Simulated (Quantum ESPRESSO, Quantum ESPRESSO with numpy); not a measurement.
**AlAs: band edges, effective masses and transport**

How do electrons and holes move in AlAs? Find the band edges, their curvature and the transport coefficients against doping.

Method: DFT PBEsol, scalar-relativistic, plane waves, GBRV ultrasoft pseudopotentials, in Quantum ESPRESSO 7.5.

This is a report of a sequence of runs, with most program output left out.

### Step 1. The structure

It takes space group F-43m (No. 216, cubic). Conventional cell: a = 5.661 Å, b = 5.661 Å, c = 5.661 Å, α = 90.00°, β = 90.00°, γ = 90.00°. Nearest to Al lie 4 As at 2.45 Å. Nearest to As lie 4 Al at 2.45 Å. Farther neighbours are not listed.

### Step 2. A first look on a coarse mesh

A coarse mesh with broad smearing shows cheaply whether there is a gap and how far the cell is from rest. The later settings follow from it.

File probe.in:

```
&control
   calculation = 'scf'
   prefix = 'x'
   outdir = './tmp'
   pseudo_dir = './pseudo'
   tprnfor = .true.
   tstress = .true.
   verbosity = 'high'
/
&system
   ibrav = 0
   nat = 2
   ntyp = 2
   ecutwfc = 40.0
   ecutrho = 240.0
   occupations = 'smearing'
   smearing = 'gaussian'
   degauss = 0.01
/
&electrons
   conv_thr = 1.0d-07
   mixing_beta = 0.7
   electron_maxstep = 100
/
ATOMIC_SPECIES
 Al     26.9815  Al.upf
 As     74.9216  As.upf
CELL_PARAMETERS angstrom
     0.000000000    2.830500000    2.830500000
     2.830500000    0.000000000    2.830500000
     2.830500000    2.830500000    0.000000000
ATOMIC_POSITIONS crystal
 Al     0.000000000   0.000000000   0.000000000
 As     0.250000000   0.250000000   0.250000000
K_POINTS automatic
 6 6 6 0 0 0
```

The run is started by

```bash
$ OMP_NUM_THREADS=1 mpirun -n 4 pw.x -nk 4 -in probe.in > probe.out
```

Run time: 2 s. Hardware: 4 MPI ranks of Arm Neoverse V1, shared host; peak memory 0.08 GiB.

This step gave:

| Property | Result |
| --- | --- |
| free energy | -635.5147 eV |
| energy per atom | -317.7573 eV |
| volume per atom | 22.68 Å³ |
| pressure | 0.743 GPa |
| gap on the ground-state mesh | 1.311 eV |

The cell starts near rest (0.7 GPa), and the mesh shows a gap of 1.31 eV.

### Step 3. Relaxation

Gaps and masses hang on the geometry, which is therefore relaxed at this level first.

File relax.in:

```
&control
   calculation = 'vc-relax'
   prefix = 'x'
   outdir = './tmp'
   pseudo_dir = './pseudo'
   tprnfor = .true.
   tstress = .true.
   forc_conv_thr = 2.0d-05
   etot_conv_thr = 1.0d-07
   nstep = 40
/
&system
   ibrav = 0
   nat = 2
   ntyp = 2
   ecutwfc = 40.0
   ecutrho = 240.0
   occupations = 'fixed'
   nbnd = 6
/
&electrons
   conv_thr = 1.0d-11
   mixing_beta = 0.7
   electron_maxstep = 100
/
&ions
/
&cell
   press_conv_thr = 0.1
/
ATOMIC_SPECIES
 Al     26.9815  Al.upf
 As     74.9216  As.upf
CELL_PARAMETERS angstrom
     0.000000000    2.830500000    2.830500000
     2.830500000    0.000000000    2.830500000
     2.830500000    2.830500000    0.000000000
ATOMIC_POSITIONS crystal
 Al     0.000000000   0.000000000   0.000000000
 As     0.250000000   0.250000000   0.250000000
K_POINTS automatic
 8 8 8 0 0 0
```

The run is started by

```bash
$ OMP_NUM_THREADS=1 mpirun -n 4 pw.x -nk 4 -in relax.in > relax.out
```

Elapsed: 9.3 s, on 4 MPI ranks; peak memory 0.08 GiB.

The steps of the relaxation:

```tsv
step	energy less that of the first step (eV)	largest force (eV/Å)	volume (Å³)
1	0.0000	0.0000	45.35
2	-0.0006	0.0000	45.52
3	-0.0010	0.0000	45.71
4	-0.0010	0.0000	45.80
5	-0.0010	0.0000	45.80
6	-0.0010	0.0000	45.80
```

```tsv
conventional cell, symmetrised	before	after	change
a (Å)	5.661	5.679	+0.3 %
b (Å)	5.661	5.679	+0.3 %
c (Å)	5.661	5.679	+0.3 %
volume (Å³/atom)	22.68	22.90	+1.0 %
```

Final coordinates:

```xyz
2
Lattice="0.0000 2.8397 2.8397 2.8397 0.0000 2.8397 2.8397 2.8397 0.0000" Properties=species:S:1:pos:R:3 pbc="T T T"
Al    0.0000    0.0000    0.0000
As    1.4199    1.4199    1.4199
```

This step gave:

```
free energy                  : -635.5271 eV
energy per atom              : -317.7636 eV
volume per atom              : 22.90 Å³
pressure                     : 0.002 GPa
gap on the ground-state mesh : 1.333 eV
```

The cell grew by 1.0 % in volume.

### Step 4. Ground state

The self-consistent density of the unstrained cell, on which its band runs build.

File scf.in:

```
&control
   calculation = 'scf'
   prefix = 'x'
   outdir = './tmp'
   pseudo_dir = './pseudo'
   tprnfor = .true.
   tstress = .true.
/
&system
   ibrav = 0
   nat = 2
   ntyp = 2
   ecutwfc = 40.0
   ecutrho = 240.0
   occupations = 'fixed'
   nbnd = 6
/
&electrons
   conv_thr = 1.0d-12
   mixing_beta = 0.7
   electron_maxstep = 100
/
ATOMIC_SPECIES
 Al     26.9815  Al.upf
 As     74.9216  As.upf
CELL_PARAMETERS angstrom
     0.000000000    2.839709429    2.839709429
     2.839709429    0.000000000    2.839709429
     2.839709429    2.839709429    0.000000000
ATOMIC_POSITIONS crystal
 Al     0.000000000   0.000000000   0.000000000
 As     0.250000000   0.250000000   0.250000000
K_POINTS automatic
 8 8 8 0 0 0
```

The run is started by

```bash
$ OMP_NUM_THREADS=1 mpirun -n 4 pw.x -nk 4 -in scf.in > scf.out
```

Run time: 3 s. Hardware: 4 MPI ranks; peak memory 0.08 GiB; 12 s of CPU time.

At this level the gap is 1.33 eV on the k-mesh of the self-consistent run, which can miss the band edges.

### Step 5. Band mesh and path

A mesh of 18×18×18 points at fixed density shows where the extrema lie and feeds the interpolation.

File nscf.in:

```
&control
  verbosity = 'high'
   calculation = 'nscf'
   prefix = 'x'
   outdir = './tmp'
   pseudo_dir = './pseudo'
/
&system
  nbnd = 12
   ibrav = 0
   nat = 2
   ntyp = 2
   ecutwfc = 40.0
   ecutrho = 240.0
   occupations = 'fixed'
/
&electrons
  diago_full_acc = .true.
  diago_thr_init = 1.0d-9
   conv_thr = 1.0d-12
   mixing_beta = 0.7
   electron_maxstep = 100
/
ATOMIC_SPECIES
 Al     26.9815  Al.upf
 As     74.9216  As.upf
CELL_PARAMETERS angstrom
     0.000000000    2.839709429    2.839709429
     2.839709429    0.000000000    2.839709429
     2.839709429    2.839709429    0.000000000
ATOMIC_POSITIONS crystal
 Al     0.000000000   0.000000000   0.000000000
 As     0.250000000   0.250000000   0.250000000
K_POINTS automatic
 18 18 18 0 0 0
```

The run is started by

```bash
$ OMP_NUM_THREADS=1 mpirun -n 4 pw.x -nk 4 -in nscf.in > nscf.out
```

The job ended after 13 s (4 MPI ranks; peak memory 0.08 GiB; 51 s of CPU time).

This step gave:

* gap on the band mesh: 1.333 eV

### Step 6. Bands along a path

Eigenvalues along a path through the zone show the dispersion between the points of the mesh.

A path through the symmetry points, for the eye.

bands.in, as its differences from nscf.in of step 5:

```diff
@@ -2,3 +2,3 @@
   verbosity = 'high'
-   calculation = 'nscf'
+   calculation = 'bands'
    prefix = 'x'
@@ -33,3 +33,12 @@
  As     0.250000000   0.250000000   0.250000000
-K_POINTS automatic
- 18 18 18 0 0 0
+K_POINTS crystal
+ 50
+   0.000000000  0.000000000  0.000000000 1
+  -0.062500000 -0.062500000  0.000000000 1
+  -0.125000000 -0.125000000  0.000000000 1
+  -0.187500000 -0.187500000  0.000000000 1
+  -0.250000000 -0.250000000  0.000000000 1
+  -0.312500000 -0.312500000  0.000000000 1
+  -0.375000000 -0.375000000  0.000000000 1
+  -0.437500000 -0.437500000  0.000000000 1
+      [... 42 more points cut here ...]
```

The run is started by

```bash
$ OMP_NUM_THREADS=1 mpirun -n 4 pw.x -nk 4 -in bands.in > bands.out
```

Run time: 4.3 s. Hardware: 4 MPI ranks; peak memory 0.08 GiB; 17 s of CPU time.

Electronic bands along the path, in eV, zero at the Fermi or highest occupied level of the dense run; v1 is the highest filled band, c1 the lowest empty one:

```tsv
point	v3	v2	v1	c1	c2	c3	c4
Γ	0.00	0.00	0.00	1.87	4.23	4.23	4.23
halfway	-3.23	-1.35	-1.35	2.49	3.67	6.76	6.76
X	-5.43	-2.18	-2.18	1.33	2.20	10.20	10.20
halfway	-5.35	-2.73	-2.08	1.70	2.93	9.43	9.45
U	-5.17	-3.43	-1.81	2.14	4.88	8.09	8.20
jump to K	-5.17	-3.43	-1.81	2.14	4.88	8.09	8.20
halfway	-3.70	-2.01	-0.46	3.60	4.86	5.12	5.81
Γ	0.00	0.00	0.00	1.87	4.23	4.23	4.23
halfway	-3.41	-0.48	-0.48	2.49	4.85	4.85	6.31
L	-5.58	-0.83	-0.83	2.02	4.62	4.62	7.58
halfway	-5.27	-2.71	-1.55	3.58	4.15	6.60	7.54
W	-5.09	-3.19	-2.85	4.24	5.54	5.61	5.96
halfway	-5.28	-2.70	-2.56	2.40	3.31	8.02	8.73
X	-5.43	-2.18	-2.18	1.33	2.20	10.20	10.20
```

On this path the gap is indirect, 1.33 eV, with the valence top at Γ and the conduction bottom at X. The least direct gap is 1.87 eV.

### Step 7. Curvature at the band edges

Central differences along 13 directions give the curvature at each extremum. Two step lengths are used, which the caption names.

Edit bands.in of step 6 so:

```diff
@@ -34,11 +34,11 @@
 K_POINTS crystal
- 50
-   0.000000000  0.000000000  0.000000000 1
-  -0.062500000 -0.062500000  0.000000000 1
-  -0.125000000 -0.125000000  0.000000000 1
-  -0.187500000 -0.187500000  0.000000000 1
-  -0.250000000 -0.250000000  0.000000000 1
-  -0.312500000 -0.312500000  0.000000000 1
-  -0.375000000 -0.375000000  0.000000000 1
-  -0.437500000 -0.437500000  0.000000000 1
-      [... 42 more points cut here ...]
+ 212
+   0.000000000 -0.500000000 -0.500000000 1
+   0.000000000 -0.481921848 -0.481921848 1
+   0.018078152 -0.500000000 -0.481921848 1
+   0.018078152 -0.481921848 -0.500000000 1
+   0.012783184 -0.487216816 -0.474433633 1
+  -0.012783184 -0.487216816 -0.500000000 1
+   0.012783184 -0.474433633 -0.487216816 1
+  -0.012783184 -0.500000000 -0.487216816 1
+      [... 204 more points cut here ...]
```

Wall time 16 s (4 MPI ranks); peak memory 0.08 GiB.

Numbers from this step:

```
gap                             : 1.333 eV
least direct gap at the extrema : 1.870 eV
```

Principal masses from central differences at 0.008 and 0.03 1/Å; none where several bands meet, where no mass tensor could be fitted or where the gap at the point is too small for a parabola; 0.04 and 0.08 1/Å away from Γ, extrapolated to zero step, since the plane-wave count jumps with k. Band extrema:

```tsv
band	point	k1	k2	k3	valleys in the zone	degeneracy	E - E_VBM (eV)	direct gap there (eV)	m1 (m_e)	m2 (m_e)	m3 (m_e)	DOS mass of one valley (m_e)	conductivity mass (m_e)	non-parabolicity (1/eV)
conduction	X	0	-0.5	-0.5	3	1	1.333	3.512	0.233	0.233	0.839	0.357	0.307	-
conduction	Γ	0	0	0	1	1	1.87	1.87	0.106	0.106	0.106	0.106	0.106	0.67
conduction	L	0	0	0.5	4	1	2.019	2.846	0.139	0.139	1.66	0.318	0.2	-
valence	Γ	0	0	0	1	3	0	1.87	-	-	-	-	-	-
```

Cartesian directions of the cell. Directional masses, by row:

```tsv
band	point	branch from the edge	offset from the edge (eV)	m along 100 (m_e)	m along 010 (m_e)	m along 001 (m_e)	m along 110 (m_e)	m along 101 (m_e)	m along 011 (m_e)	m along 111 (m_e)
conduction	X	1	0	0.84	0.233	0.233	0.365	0.365	0.234	0.307
conduction	Γ	1	0	0.105	0.105	0.105	0.106	0.106	0.106	0.106
conduction	L	1	0	0.2	0.2	0.2	0.357	0.139	0.139	0.155
valence	Γ	1	0	0.471	0.471	0.471	5.02	5.02	5.02	1.19
valence	Γ	2	0	0.471	0.471	0.471	0.471	0.471	0.471	1.19
valence	Γ	3	0	0.11	0.11	0.11	0.0911	0.0911	0.0911	0.0861
```

Band alignment, in eV, zero at the valence-band maximum:

```tsv
	energy (eV)
conduction X	1.33
conduction Γ	1.87
conduction L	2.02
valence Γ	0.00
valence Γ	0.00
valence Γ	0.00
```

The refined gap is 1.333 eV, within a few meV of the value on the ground-state mesh. The valence top is threefold here, which spin–orbit coupling would split.

### Step 8. Boltzmann transport at constant relaxation time

Boltzmann transport with one relaxation time: doping only moves the chemical potential, and τ drops out of the Seebeck and Hall coefficients.

This step: DFT PBEsol, scalar-relativistic, plane waves, GBRV ultrasoft pseudopotentials (Quantum ESPRESSO with numpy post-processing).

This step gave:

* hole density-of-states mass at 300 K: 1.84 m_e, all valleys
* electron density-of-states mass at 300 K: 0.754 m_e, all valleys; rough where light
* gap used: 1.333 eV

Rigid bands, constant relaxation time; rows that the mesh does not resolve are left out; x, y and z agree. Transport, by row, the first 40 of 48 rows:

```tsv
T (K)	doping (cm^-3, + holes)	mu - E_VBM (eV)	S x (uV/K)	sigma/tau x (1/(Ω m s))	kappa_e/tau x (W/(m K s))	S² sigma/tau x (W/(m K² s))	R_H, B along z (cm³/C)	Lorenz number (1e-8 V²/K²)	conductivity mass (m_e)	minority/majority carriers	mean S with tau ~ 1/DOS (uV/K)
300	-1.00e21	1.739	-28.3	6.62e19	4.83e14	5.32e10	-0.0044	2.43	0.426	3.80e-31	-10.4
300	-3.00e20	1.531	-53.6	2.26e19	1.58e14	6.48e10	-0.0178	2.33	0.375	4.00e-27	-28.7
300	-1.00e20	1.428	-98.7	8.13e18	5.29e13	7.91e10	-0.0558	2.17	0.347	6.50e-25	-63.5
300	-3.00e19	1.364	-174.3	2.57e18	1.52e13	7.82e10	-0.187	1.97	0.328	2.60e-23	-130.9
300	-1.00e19	1.325	-259.2	8.76e17	4.95e12	5.89e10	-0.56	1.88	0.322	3.40e-22	-212
300	-3.00e18	1.29	-359.3	2.65e17	1.47e12	3.42e10	-1.86	1.85	0.319	4.40e-21	-310.3
300	-1.00e18	1.261	-452.9	8.85e16	4.88e11	1.82e10	-5.59	1.84	0.318	4.10e-20	-403.3
300	-1.00e17	1.201	-650.8	8.86e15	4.87e10	3.75e9	-55.9	1.83	0.318	4.20e-18	-600.9
300	1.00e17	0.1665	786.8	6.02e15	2.98e10	3.73e9	62	1.65	0.468	4.20e-18	739
300	1.00e18	0.1069	588.4	6.02e16	2.98e11	2.09e10	6.19	1.65	0.468	4.20e-20	540.9
300	3.00e18	0.0782	493.8	1.81e17	8.95e11	4.41e10	2.06	1.65	0.468	4.60e-21	446.9
300	1.00e19	0.0462	390.4	6.04e17	2.99e12	9.21e10	0.615	1.65	0.466	4.00e-22	345.2
300	3.00e19	0.0154	296.6	1.82e18	9.08e12	1.60e11	0.202	1.66	0.464	4.10e-23	256
300	1.00e20	-0.0239	195.5	6.12e18	3.16e13	2.34e11	0.0582	1.72	0.46	2.70e-24	165.7
300	3.00e20	-0.0756	110.4	1.80e19	1.05e14	2.19e11	0.0182	1.96	0.47	1.20e-25	87.1
300	1.00e21	-0.183	52.9	5.37e19	3.76e14	1.50e11	0.00501	2.33	0.525	5.70e-28	31
600	-1.00e21	1.731	-57.5	6.59e19	9.55e14	2.18e11	-0.00435	2.41	0.428	5.50e-16	-23.5
600	-3.00e20	1.518	-102.6	2.21e19	2.90e14	2.33e11	-0.0174	2.19	0.382	1.10e-13	-61
600	-1.00e20	1.403	-169.7	7.82e18	9.48e13	2.25e11	-0.0546	2.02	0.36	3.10e-12	-121.2
600	-3.00e19	1.318	-260.9	2.42e18	2.79e13	1.65e11	-0.184	1.92	0.35	5.40e-11	-208.5
600	-1.00e19	1.254	-351.7	8.14e17	9.22e12	1.01e11	-0.554	1.89	0.346	5.60e-10	-297.9
600	-3.00e18	1.19	-454	2.45e17	2.76e12	5.06e10	-1.85	1.87	0.345	6.50e-9	-399.7
600	-1.00e18	1.132	-548.2	8.19e16	9.19e11	2.46e10	-5.54	1.87	0.344	5.90e-8	-493.8
600	-1.00e17	1.013	-746.5	8.19e15	9.20e10	4.56e9	-55.4	1.87	0.344	6.00e-6	-691.9
600	1.00e17	0.3905	862.4	5.82e15	5.90e10	4.33e9	55.5	1.69	0.484	6.00e-6	823.6
600	1.00e18	0.2714	664	5.82e16	5.88e11	2.57e10	5.55	1.68	0.484	6.00e-8	625.4
600	3.00e18	0.2144	569.4	1.74e17	1.77e12	5.66e10	1.85	1.69	0.484	6.60e-9	530.8
600	1.00e19	0.1515	465.8	5.82e17	5.90e12	1.26e11	0.554	1.69	0.485	5.90e-10	427.4
600	3.00e19	0.093	371.6	1.74e18	1.78e13	2.41e11	0.184	1.7	0.485	6.30e-11	333.7
600	1.00e20	0.0245	269.6	5.78e18	6.06e13	4.20e11	0.0545	1.75	0.488	5.00e-12	233
600	3.00e20	-0.05	180.8	1.70e19	1.90e14	5.55e11	0.0176	1.87	0.498	4.00e-13	145.5
600	1.00e21	-0.1716	101	5.29e19	6.75e14	5.40e11	0.00495	2.13	0.533	1.10e-14	68.6
900	-1.00e21	1.717	-87.8	6.56e19	1.44e15	5.06e11	-0.00429	2.45	0.43	8.70e-11	-39
900	-3.00e20	1.495	-145.2	2.15e19	4.21e14	4.54e11	-0.0168	2.17	0.393	5.10e-9	-91.8
900	-1.00e20	1.363	-221.4	7.51e18	1.37e14	3.68e11	-0.0528	2.03	0.375	8.30e-8	-164.5
900	-3.00e19	1.252	-317.6	2.30e18	4.07e13	2.32e11	-0.178	1.97	0.368	1.20e-6	-258.8
900	-1.00e19	1.161	-410	7.71e17	1.35e13	1.30e11	-0.537	1.95	0.366	1.10e-5	-350.6
900	-3.00e18	1.066	-512.8	2.32e17	4.12e12	6.10e10	-1.79	1.97	0.365	1.30e-4	-453.2
900	-1.00e18	0.9803	-605.7	7.75e16	1.56e12	2.84e10	-5.37	2.24	0.364	0.0012	-547.1
900	-1.00e17	0.8092	-675.6	9.13e15	1.94e12	4.17e9	-40.7	23.6	-	0.095	-705.2
```

Mean of the diagonal. Seebeck coefficient against p-type doping:

```tsv
p-type doping (cm^-3)	300 K (μV/K)	600 K (μV/K)	900 K (μV/K)
1.0e17	787	862	681
1.0e18	588	664	711
3.0e18	494	569	619
1.0e19	390	466	516
3.0e19	297	372	422
1.0e20	196	270	319
3.0e20	110	181	229
1.0e21	52.9	101	140
```

Table of density of states by energy, zero at the valence-band maximum; read off at these points:

```tsv
energy (eV)	density of states (states/eV/cell)
-1.5	1.64
-1.4	1.56
-1.3	1.52
-1.2	1.59
-1.1	1.48
-1.0	1.52
-0.9	1.47
-0.8	1.32
-0.7	1.02
-0.6	0.888
-0.5	0.705
-0.4	0.56
-0.3	0.493
-0.2	0.408
-0.1	0.236
0.0	0.019
0.1	0
0.2	0
0.3	0
0.4	0
0.5	0
0.6	0
0.7	0
0.8	0
0.9	0
1.0	0
1.1	0
1.2	0
1.3	0
1.4	0.0530
1.5	0.095
1.6	0.122
1.7	0.195
1.8	0.271
1.9	0.290
2.0	0.328
2.1	0.427
2.2	0.545
2.3	0.629
2.4	0.814
2.5	0.886
2.6	1.04
2.7	1.25
2.8	1.47
```

Settings: bands on 18×18×18 points, 1247 star functions (5 a point), sums on 108×108×108; no shift of the gap.

The thermal density-of-states mass of electrons, 0.75 mₑ, agrees with 0.74 mₑ from the curvature and the valley count.

### Step 9. Outcome

| Item | Value |
| --- | --- |
| gap | 1.333 eV, indirect |
| valence-band maximum | Γ |
| conduction-band minimum | X |
| electron masses (mₑ) | 0.233, 0.233, 0.839 |
| electron valleys | 3 |
| hole masses along [100], from the top branch down (mₑ) | 0.471, 0.471, 0.11 |
| hole masses along [111], from the top branch down (mₑ) | 1.19, 1.19, 0.0861 |
| Seebeck coefficient at 300 K, n-type 1e19 cm⁻³ (x, y, z) | -259, -259, -259 µV/K |
| Seebeck coefficient at 300 K, p-type 1e19 cm⁻³ (x, y, z) | 390, 390, 390 µV/K |

AlAs has an indirect gap of 1.33 eV at this level, from Γ to X, with conductivity masses of 0.31 mₑ (from the curvature) for electrons and 0.47 mₑ (thermal average) for holes. The conduction valley is strongly anisotropic: its heaviest mass is 3.6 times its lightest. The valence top is 3-fold degenerate, so holes have several branches whose masses depend on direction. Spin–orbit coupling, left out here, would split a branch off, which lowers the hole density of states and the p-type Seebeck coefficient. At 1e20 cm⁻³ and 300 K the power factor over τ is larger for holes, by a factor of 3.0; equal relaxation times are assumed, which favours heavy bands. Between 1e17 and 1e18 cm⁻³ the Seebeck coefficient of holes falls by 198 µV/K, the (k/e) ln 10 = 198 µV/K a decade of a non-degenerate gas. Semilocal functionals usually give gaps that are too small, and light masses that are too light along with them. Spin–orbit coupling is left out, which can shift and split bands of the heavier elements.

[Launcher and loader lines and one remark on files are left out of these logs.]

[Logs are printed without paths, hosts, clocks, repeated set-up lines and the standing remarks that a program may print on its own settings, such as how far it seeks lower states.]

[Hosts, paths, dates, database ids (printed as entryN), source tags and the programs' standing remarks are cut or masked in the printed files.]
